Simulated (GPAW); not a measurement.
**STM contrast on ZrGe2P4 monolayer**

The cell holds 7 atoms: 4 P, 2 Ge and 1 Zr. Its edges and angles: a = 3.736 Å, b = 3.736 Å, c = 27.749 Å, α = 90.0°, β = 90.0°, γ = 120.0°. Vacuum lies along c.

```xyz
7
Lattice="3.7364 0.0000 0.0000 -1.8682 3.2358 0.0000 0.0000 0.0000 27.7493" Properties=species:S:1:pos:R:3
P     0.0000    0.0000    9.0000
Ge    0.0000    2.1572   10.0393
P     0.0000    2.1572   12.3863
Zr    0.0000    0.0000   13.8746
P     0.0000    2.1572   15.3630
Ge    0.0000    2.1572   17.7099
P     0.0000    0.0000   18.7493
```

| Quantity | Value |
| --- | --- |
| method | GPAW, PAW setups; slab in vacuum (and 1 further level or step) |
| program | GPAW 26.7.0 |
| settings of one run | mode pw, cutoff 400 eV, PBE, k mesh (9, 9), fermi-dirac smearing, smearing width 0.05 eV, nbands 200, dipole on, probe 6.8 Å, height 3 Å, vac 9 Å, STM (-2, -1, 1.5) V |
| cost | 3 runs, 13 min in all on 1 thread of AMD EPYC 9R14 (Zen 4), shared host (the runs of this entry) |
| notes | The layer’s cell and atoms come from the relaxation; spin-orbit coupling and temperature are left out. |
| work function, upper and lower face | 5.592 and 5.577 eV |
| dipole along the normal | 7.9e-4 e Å, near the numerical noise |
| corrugation at -2 V | 0.535 Å |
| corrugation at -1 V | 0.500 Å |
| corrugation at 1.5 V | 0.248 Å |

The corrugation at constant current is largest at -2 V, where the tip height varies by 0.54 Å over the cell. Negative sample bias images filled states, positive bias empty ones. The images are of Tersoff-Hamann type: an s-wave tip, no tip-sample forces, heights closer than in a microscope.

[Logs are printed without paths, hosts, clocks, repeated set-up lines and the standing remarks that a program may print on its own settings, such as how far it seeks lower states.]

[Hosts, paths, dates, database ids (printed as entryN), source tags and the programs' standing remarks are cut or masked in the printed files.]
